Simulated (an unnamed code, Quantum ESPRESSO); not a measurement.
# honeycomb AlP, 1 layer: response to a perpendicular field, part 4 of 6

Aim: how honeycomb AlP, 1 layer screens a field along its normal, and what the field does to its bands.

Quantum ESPRESSO 7.5; plane-wave DFT, PBE, SG15 norm-conserving pseudopotentials; geometry and cross-check by the unnamed code with PAW datasets.

So far. Step 5 (Bands along a path: no field): Along this path the valence top lies at K and the conduction bottom at Γ. Step 6 (Ground state: field 0.1 V/Å): The dipole goes from 0.0031 to 0.0257 e Å, 0.2263 e Å per V/Å.

### Step 7. Electrostatic potential

File f1.pot.in:

```
&inputpp
  prefix = 'f1'
  outdir = './out'
  filplot = 'f1.pot.dat'
  plot_num = 11
/
```

Command:

```sh
OMP_NUM_THREADS=1 mpirun -n 4 pp.x -in f1.pot.in > f1.pot.out
```

This step gave:

| Quantity | Value |
| --- | --- |
| slope of the potential above | 0.1001 eV/Å |
| upper vacuum line continued to the top atoms, over the valence top | 5.180 eV |
| slope of the potential below | 0.09993 eV/Å |
| lower vacuum line continued to the bottom atoms, over the valence top | 5.525 eV |

The slope in the vacuum is 0.100 eV/Å for an applied 0.10 V/Å, as it should be.

### Step 8. Self-consistent run: field 0.2 V/Å

File f2.in:

```
&control
  prefix = 'f2'
  outdir = './out'
  pseudo_dir = './pseudo'
  calculation = 'scf'
  tprnfor = .true.
  tefield = .true.
  dipfield = .true.
/
&system
  ibrav = 0
  nat = 2
  ntyp = 2
  ecutwfc = 60
  ecutrho = 240
  occupations = 'smearing'
  smearing = 'fd'
  degauss = 0.004
  edir = 3
  emaxpos = 0.97
  eopreg = 0.04
  eamp = 0.00388938
/
&electrons
  conv_thr = 1e-09
  mixing_beta = 0.4
  electron_maxstep = 120
  mixing_mode = 'plain'
  startingpot = 'file'
/
ATOMIC_SPECIES
  P   30.9738  P_ONCV_PBE-1.2.upf
  Al  26.9815  Al_ONCV_PBE-1.2.upf
CELL_PARAMETERS angstrom
  3.94040892191004 0.00000000000000 0.00000000000000
  -1.97020446095502 3.41249422767295 0.00000000000000
  0.00000000000000 0.00000000000000 17.30000000000000
ATOMIC_POSITIONS crystal
  P   0.666666666667 0.333333333333 0.499544356160
  Al  0.333333333333 0.666666666667 0.500455643840
K_POINTS automatic
  12 12 1 0 0 0
```

Command:

```sh
cp -r out/f0.save out/f2.save
OMP_NUM_THREADS=1 mpirun -n 4 pw.x -nk 4 -in f2.in > f2.out
```

Log:

```text
[banner, memory and clock lines left out]
Program PWSCF v.7.5 starts
[...]
number of electrons       =        16.00
     number of Kohn-Sham states=           12
     kinetic-energy cutoff     =      60.0000  Ry
     charge density cutoff     =     240.0000  Ry
[...]
number of k points=    74  Fermi-Dirac smearing, width (Ry)=  0.0040
[...]
Dense  grid:    98753 G-vectors     FFT dimensions: (  40,  40, 162)
     The initial density is read from file :
[...]
Starting wfcs are random
[...]
estimated scf accuracy    <       0.00398873 Ry
[...]
estimated scf accuracy    <       0.00156266 Ry
[...]
estimated scf accuracy    <       0.00001265 Ry
[...]
estimated scf accuracy    <       0.00000986 Ry
[...]
estimated scf accuracy    <       0.00000140 Ry
[...]
estimated scf accuracy    <          5.1E-09 Ry
[...]
estimated scf accuracy    <          1.8E-09 Ry
[...]
Computed dipole along edir(3) :
        Dipole                0.0915 Ry au,          0.2327 Debye
        Dipole field          0.0007 Ry au,
        E field amplitude [Ha a.u.]:  3.8894E-03
        Potential amp.        0.1981 Ry
        Total length         31.3846 bohr
[...]
the Fermi energy is    -2.0679 ev
!    total energy              =    -151.61940269 Ry
     estimated scf accuracy    <          8.7E-10 Ry
     smearing contrib. (-TS)   =      -0.00000000 Ry
     internal energy E=F+TS    =    -151.61940269 Ry
[...]
one-electron contribution =    -394.35550308 Ry
     hartree contribution      =     184.55264396 Ry
     xc contribution           =     -18.93501376 Ry
     ewald contribution        =      77.11911516 Ry
     electric field correction =      -0.00064498 Ry
     convergence has been achieved in   8 iterations
[...]
Total force =     0.002030     Total SCF correction =     0.000158
[...]
```

This step gave:

```
free energy                          : -2062.8871 eV
Fermi energy                         : -2.068 eV
dipole along the normal              : 0.04845 e·Å
valence top, on the run's zero       : -3.271 eV
conduction bottom, on the run's zero : -0.9849 eV
gap by band count                    : 2.286 eV
```

The dipole goes from 0.0031 to 0.0484 e Å, 0.2268 e Å per V/Å.

### Step 9. Potential by pp.x

File f2.pot.in:

```
&inputpp
  prefix = 'f2'
  outdir = './out'
  filplot = 'f2.pot.dat'
  plot_num = 11
/
```

Command:

```sh
OMP_NUM_THREADS=1 mpirun -n 4 pp.x -in f2.pot.in > f2.pot.out
```

Numbers from this step:

* slope of the potential above: 0.2001 eV/Å
* upper vacuum line continued to the top atoms, over the valence top: 5.031 eV
* slope of the potential below: 0.1999 eV/Å
* lower vacuum line continued to the bottom atoms, over the valence top: 5.679 eV

The slope in the vacuum is 0.200 eV/Å for an applied 0.20 V/Å, as it should be.

### Step 10. Band structure: field 0.2 V/Å

File f2.bands.in:

```
&control
  prefix = 'f2.bands'
  outdir = './out'
  pseudo_dir = './pseudo'
  calculation = 'bands'
  tefield = .true.
  dipfield = .true.
/
&system
  ibrav = 0
  nat = 2
  ntyp = 2
  ecutwfc = 60
  ecutrho = 240
  occupations = 'smearing'
  smearing = 'fd'
  degauss = 0.004
  edir = 3
  emaxpos = 0.97
  eopreg = 0.04
  eamp = 0.00388938
  nbnd = 14
/
&electrons
  conv_thr = 1e-07
  mixing_beta = 0.4
  electron_maxstep = 120
  mixing_mode = 'local-TF'
/
ATOMIC_SPECIES
  P   30.9738  P_ONCV_PBE-1.2.upf
  Al  26.9815  Al_ONCV_PBE-1.2.upf
CELL_PARAMETERS angstrom
  3.94040892191004 0.00000000000000 0.00000000000000
  -1.97020446095502 3.41249422767295 0.00000000000000
  0.00000000000000 0.00000000000000 17.30000000000000
ATOMIC_POSITIONS crystal
  P   0.666666666667 0.333333333333 0.499544356160
  Al  0.333333333333 0.666666666667 0.500455643840
K_POINTS crystal_b
4
  0.0000000000 0.0000000000 0.0000000000 14
  0.5000000000 0.0000000000 0.0000000000 14
  0.3333333333 0.3333333333 0.0000000000 14
  0.0000000000 0.0000000000 0.0000000000 1
```

Command:

```sh
cp -r out/f2.save out/f2.bands.save
cp out/f2.xml out/f2.bands.xml
OMP_NUM_THREADS=1 mpirun -n 4 pw.x -nk 4 -in f2.bands.in > f2.bands.out
```

Log:

```text
[banner, memory and clock lines left out]
Program PWSCF v.7.5 starts
[citation notice left out]

[...]
bravais-lattice index     =            0
     lattice parameter (alat)  =       7.4463  a.u.
     unit-cell volume          =    1569.8419 (a.u.)^3
     number of atoms/cell      =            2
     number of atomic types    =            2
     number of electrons       =        16.00
     number of Kohn-Sham states=           14
     kinetic-energy cutoff     =      60.0000  Ry
     charge density cutoff     =     240.0000  Ry
     Exchange-correlation= PBE
                           (   1   4   3   4   0   0   0)

[...]
PseudoPot. # 1 for P  read from file:
     ./pseudo/P_ONCV_PBE-1.2.upf
     Pseudo is Norm-conserving, Zval =  5.0
     Generated using ONCVPSP code by D. R. Hamann
     Using radial grid of  602 points,  4 beta functions with:
                l(1) =   0
                l(2) =   0
                l(3) =   1
                l(4) =   1

     PseudoPot. # 2 for Al read from file:
     ./pseudo/Al_ONCV_PBE-1.2.upf
     Pseudo is Norm-conserving, Zval = 11.0
     Generated using ONCVPSP code by D. R. Hamann
     Using radial grid of  602 points,  4 beta functions with:
                l(1) =   0
                l(2) =   0
                l(3) =   1
                l(4) =   1

     atomic species   valence    mass     pseudopotential
     P                 5.00    30.97380     P ( 1.00)
     Al               11.00    26.98150     Al( 1.00)

     No symmetry found

[...]
number of k points=    43  Fermi-Dirac smearing, width (Ry)=  0.0040
[...]
Dense  grid:    98753 G-vectors     FFT dimensions: (  40,  40, 162)

     The potential is recalculated from file :
     ./out/f2.bands.save/charge-density

     Adding external electric field

     Computed dipole along edir(3) :
        Dipole                0.0915 Ry au,          0.2327 Debye
        Dipole field          0.0007 Ry au,

        E field amplitude [Ha a.u.]:  3.8894E-03
        Potential amp.        0.1981 Ry
        Total length         31.3846 bohr

     Starting wfcs are random

     Band Structure Calculation
     Davidson diagonalization with overlap

     ethr =  6.25E-10,  avg # of iterations = 50.3

     End of band structure calculation

          k = 0.0000 0.0000 0.0000 ( 12255 PWs)   bands (ev):

  -106.1674 -67.7970 -67.5988 -67.5988 -13.8661  -5.1634  -4.2242  -4.2242
    -0.9849   0.9752   1.2823   1.2823   1.7243   2.1527

          k = 0.0357 0.0206 0.0000 ( 12261 PWs)   bands (ev):

  -106.1674 -67.7970 -67.5988 -67.5988 -13.8547  -5.1508  -4.3216  -4.2416
    -0.9029   0.9955   1.2637   1.3279   1.7416   2.1627

[...]
```

Band numbers count within the set of bands kept for display. The electronic bands at the labelled points (eV, zero at the highest filled level of the SCF mesh; v1 is the highest filled band, c1 the lowest empty one):

```
  point     v3     v2     v1    c1    c2    c3    c4
      Γ  -1.89  -0.95  -0.95  2.29  4.25  4.55  4.55
halfway  -3.43  -1.53  -1.30  2.92  4.51  4.73  5.65
      M  -5.28  -1.96  -0.31  2.32  2.60  6.79  7.17
halfway  -5.17  -2.81  -0.18  2.65  3.77  6.23  6.84
      K  -5.07  -3.49   0.00  2.63  5.43  5.85  6.36
halfway  -3.73  -2.03  -1.12  4.00  4.23  4.52  5.34
      Γ  -1.89  -0.95  -0.95  2.29  4.25  4.55  4.55
```

The electronic bands as a text plot (rows in eV, shown from -5.3 to 5.4 only):

```
    5.2 |++++++++++  ++               +     +++++++ +++++++++++++
    4.8 |++++++++++++                          ++  +  +++++  ++++
    4.3 |++++++++++++               ++           ++++++++++++++++
    3.9 |            ++            +               +++++
    3.4 |              +          +              ++     +++
    3.0 |    ++++++++   +++     ++            +++          ++
    2.5 | +++        +++++++++++++++++++++++++               +++
    2.1 |+                                                      +
    1.6 |
    1.2 |
    0.7 |
    0.3 |
   -0.1 |                  ********************
   -0.6 |              ****                    ****
   -1.0 |*******    ***                            ***     ******
   -1.5 |  **********                                 *****  *
   -1.9 |*******     ***********                    ****   ******
   -2.4 |       *               **               ***     **
   -2.8 |        **               ***          **       *
   -3.3 |          *                 **********       **
   -3.7 |           *                               **
   -4.2 |            **                            *
   -4.6 |              *                       ****
   -5.1 |               ***********************
         Γ                   M           K                      Γ
```

Upper empty bands that drop with the field can be states of the vacuum, held by the sawtooth; they depend on the cell's width.

Along this path the valence top lies at K and the conduction bottom at Γ.

### Step 11. Self-consistent run: field 0.4 V/Å

f3.in, as its differences from the input of step 8:

```diff
@@ -1,3 +1,3 @@
 &control
-  prefix = 'f2'
+  prefix = 'f3'
   outdir = './out'
@@ -21,3 +21,3 @@
   eopreg = 0.04
-  eamp = 0.00388938
+  eamp = 0.00777876
 /
```

Command:

```sh
cp -r out/f0.save out/f3.save
OMP_NUM_THREADS=1 mpirun -n 4 pw.x -nk 4 -in f3.in > f3.out
```

Log:

```text
[banner, memory and clock lines left out]
Program PWSCF v.7.5 starts
[...]
number of electrons       =        16.00
     number of Kohn-Sham states=           12
     kinetic-energy cutoff     =      60.0000  Ry
     charge density cutoff     =     240.0000  Ry
[...]
number of k points=    74  Fermi-Dirac smearing, width (Ry)=  0.0040
[...]
Dense  grid:    98753 G-vectors     FFT dimensions: (  40,  40, 162)
     The initial density is read from file :
[...]
Starting wfcs are random
[...]
estimated scf accuracy    <       0.01609769 Ry
[...]
estimated scf accuracy    <       0.00626846 Ry
[...]
estimated scf accuracy    <       0.00005921 Ry
[...]
estimated scf accuracy    <       0.00003589 Ry
[...]
estimated scf accuracy    <       0.00000540 Ry
[...]
estimated scf accuracy    <       0.00000004 Ry
[...]
estimated scf accuracy    <       0.00000003 Ry
[...]
estimated scf accuracy    <          2.0E-09 Ry
[...]
Computed dipole along edir(3) :
        Dipole                0.1773 Ry au,          0.4507 Debye
        Dipole field          0.0014 Ry au,
        E field amplitude [Ha a.u.]:  7.7788E-03
        Potential amp.        0.3992 Ry
        Total length         31.3846 bohr
[...]
the Fermi energy is    -2.0522 ev
!    total energy              =    -151.62044802 Ry
     estimated scf accuracy    <          1.3E-11 Ry
     smearing contrib. (-TS)   =      -0.00000000 Ry
     internal energy E=F+TS    =    -151.62044802 Ry
[...]
one-electron contribution =    -394.34569050 Ry
     hartree contribution      =     184.54330092 Ry
     xc contribution           =     -18.93466640 Ry
     ewald contribution        =      77.11911516 Ry
     electric field correction =      -0.00250720 Ry
     convergence has been achieved in   9 iterations
[...]
Total force =     0.004170     Total SCF correction =     0.000002
[...]
```

This step gave:

| Quantity | Value |
| --- | --- |
| free energy | -2062.9013 eV |
| Fermi energy | -2.052 eV |
| dipole along the normal | 0.09383 e·Å |
| valence top, on the run's zero | -3.251 eV |
| conduction bottom, on the run's zero | -0.9714 eV |
| gap by band count | 2.279 eV |

The dipole goes from 0.0031 to 0.0938 e Å, 0.2269 e Å per V/Å.

### Step 12. Electrostatic potential

File f3.pot.in:

```
&inputpp
  prefix = 'f3'
  outdir = './out'
  filplot = 'f3.pot.dat'
  plot_num = 11
/
```

Command:

```sh
OMP_NUM_THREADS=1 mpirun -n 4 pp.x -in f3.pot.in > f3.pot.out
```

This step gave:

- slope of the potential above: 0.4001 eV/Å
- upper vacuum line continued to the top atoms, over the valence top: 4.737 eV
- slope of the potential below: 0.3999 eV/Å
- lower vacuum line continued to the bottom atoms, over the valence top: 5.993 eV

The slope in the vacuum is 0.400 eV/Å for an applied 0.40 V/Å, as it should be.

Each curve counts from the valence top of its own run.

The runs together. The potential energy by z:

```
z (Å)  potential at 0 V/Å (eV)  potential at 0.1 V/Å (eV)  potential at 0.2 V/Å (eV)  potential at 0.4 V/Å (eV)
    0                     5.36                       5.01                       4.65                       3.95
    1                     5.37                       4.76                       4.15                       2.94
    2                     5.37                       4.86                       4.35                       3.34
    3                     5.37                       4.96                       4.55                       3.74
    4                     5.37                       5.06                       4.75                       4.14
    5                     5.37                       5.16                       4.95                       4.53
    6                     5.33                       5.21                       5.10                       4.88
    7                     4.68                       4.65                       4.62                       4.55
    8                    -3.55                      -3.55                      -3.55                      -3.56
    9                    -12.6                      -12.6                      -12.6                      -12.6
   10                     3.80                       3.81                       3.83                       3.87
   11                     5.23                       5.32                       5.41                       5.59
   12                     5.32                       5.51                       5.69                       6.07
   13                     5.33                       5.61                       5.90                       6.47
   14                     5.33                       5.72                       6.10                       6.87
   15                     5.33                       5.81                       6.30                       7.27
   16                     5.33                       5.91                       6.50                       7.67
   17                     5.34                       5.58                       5.81                       6.28
```

### Step 13. Bands along a path: field 0.4 V/Å

f3.bands.in, as its differences from the input of step 10:

```diff
@@ -1,3 +1,3 @@
 &control
-  prefix = 'f2.bands'
+  prefix = 'f3.bands'
   outdir = './out'
@@ -20,3 +20,3 @@
   eopreg = 0.04
-  eamp = 0.00388938
+  eamp = 0.00777876
   nbnd = 14
```

Command:

```sh
cp -r out/f3.save out/f3.bands.save
cp out/f3.xml out/f3.bands.xml
OMP_NUM_THREADS=1 mpirun -n 4 pw.x -nk 4 -in f3.bands.in > f3.bands.out
```

Log:

```text
[banner, memory and clock lines left out]
Program PWSCF v.7.5 starts
[citation notice left out]

[...]
bravais-lattice index     =            0
     lattice parameter (alat)  =       7.4463  a.u.
     unit-cell volume          =    1569.8419 (a.u.)^3
     number of atoms/cell      =            2
     number of atomic types    =            2
     number of electrons       =        16.00
     number of Kohn-Sham states=           14
     kinetic-energy cutoff     =      60.0000  Ry
     charge density cutoff     =     240.0000  Ry
     Exchange-correlation= PBE
                           (   1   4   3   4   0   0   0)

[...]
PseudoPot. # 1 for P  read from file:
     ./pseudo/P_ONCV_PBE-1.2.upf
     Pseudo is Norm-conserving, Zval =  5.0
     Generated using ONCVPSP code by D. R. Hamann
     Using radial grid of  602 points,  4 beta functions with:
                l(1) =   0
                l(2) =   0
                l(3) =   1
                l(4) =   1

     PseudoPot. # 2 for Al read from file:
     ./pseudo/Al_ONCV_PBE-1.2.upf
     Pseudo is Norm-conserving, Zval = 11.0
     Generated using ONCVPSP code by D. R. Hamann
     Using radial grid of  602 points,  4 beta functions with:
                l(1) =   0
                l(2) =   0
                l(3) =   1
                l(4) =   1

     atomic species   valence    mass     pseudopotential
     P                 5.00    30.97380     P ( 1.00)
     Al               11.00    26.98150     Al( 1.00)

     No symmetry found

[...]
number of k points=    43  Fermi-Dirac smearing, width (Ry)=  0.0040
[...]
Dense  grid:    98753 G-vectors     FFT dimensions: (  40,  40, 162)

     The potential is recalculated from file :
     ./out/f3.bands.save/charge-density

     Adding external electric field

     Computed dipole along edir(3) :
        Dipole                0.1773 Ry au,          0.4507 Debye
        Dipole field          0.0014 Ry au,

        E field amplitude [Ha a.u.]:  7.7788E-03
        Potential amp.        0.3992 Ry
        Total length         31.3846 bohr

     Starting wfcs are random

     Band Structure Calculation
     Davidson diagonalization with overlap

     ethr =  6.25E-10,  avg # of iterations = 50.4

     End of band structure calculation

          k = 0.0000 0.0000 0.0000 ( 12255 PWs)   bands (ev):

  -106.1472 -67.7768 -67.5786 -67.5786 -13.8454  -5.1435  -4.2036  -4.2036
    -0.9714   0.4708   1.3033   1.3033   1.3504   2.1731

          k = 0.0357 0.0206 0.0000 ( 12261 PWs)   bands (ev):

  -106.1473 -67.7768 -67.5786 -67.5786 -13.8340  -5.1309  -4.3010  -4.2210
    -0.8903   0.4903   1.2806   1.3489   1.3741   2.1827

[...]
```

Band numbers count within the set of bands kept for display. The electronic bands at the labelled points (eV, zero at the highest filled level of the SCF mesh; v1 is the highest filled band, c1 the lowest empty one):

```
  point     v3     v2     v1    c1    c2    c3    c4
      Γ  -1.89  -0.95  -0.95  2.28  3.72  4.55  4.55
halfway  -3.43  -1.53  -1.30  2.92  4.30  4.66  5.07
      M  -5.28  -1.96  -0.31  2.32  2.60  6.62  6.80
halfway  -5.17  -2.80  -0.18  2.65  3.77  6.21  6.75
      K  -5.07  -3.49   0.00  2.63  5.41  5.85  6.36
halfway  -3.73  -2.03  -1.12  3.98  4.22  4.50  4.90
      Γ  -1.89  -0.95  -0.95  2.28  3.72  4.55  4.55
```

The electronic bands as a text plot (rows in eV, shown from -5.3 to 5.4 only):

```
    5.2 |+    +++  ++  +              +  +  ++++++++  +++++++   +
    4.8 |+++++  +++++++                        ++  +++++ ++++++++
    4.3 | ++++++ ++++               ++           +++++++++++++++
    3.9 |++++++++    ++            +               +++++ ++++++++
    3.4 |              +          +              ++     +++
    3.0 |    ++++++++   +++     ++            +++          ++
    2.5 | +++        +++++++++++++++++++++++++               +++
    2.1 |+                                                      +
    1.6 |
    1.2 |
    0.7 |
    0.3 |
   -0.1 |                  ********************
   -0.6 |              ****                    ****
   -1.0 |*******    ***                            ***     ******
   -1.5 |  **********                                 *****  *
   -1.9 |*******     ***********                    ****   ******
   -2.4 |       *               **               ***     **
   -2.8 |        **               ***          **       *
   -3.3 |          *                 **********       **
   -3.7 |           *                               **
   -4.2 |            **                            *
   -4.6 |              *                       ****
   -5.1 |               ***********************
         Γ                   M           K                      Γ
```

Upper empty bands that drop with the field can be states of the vacuum, held by the sawtooth; they depend on the cell's width.

Along this path the valence top lies at K and the conduction bottom at Γ.

[end of part 4 of 6]

[Logs are printed without paths, hosts, clocks, repeated set-up lines and the standing remarks that a program may print on its own settings, such as how far it seeks lower states.]

[Hosts, paths, dates, database ids (printed as entryN), source tags and the programs' standing remarks are cut or masked in the printed files.]

[Maps of the electrostatic potential energy from the unnamed code leave out the sawtooth potential of an applied field or a dipole correction, so their vacuum need not be flat; planar profiles and work functions include it.]
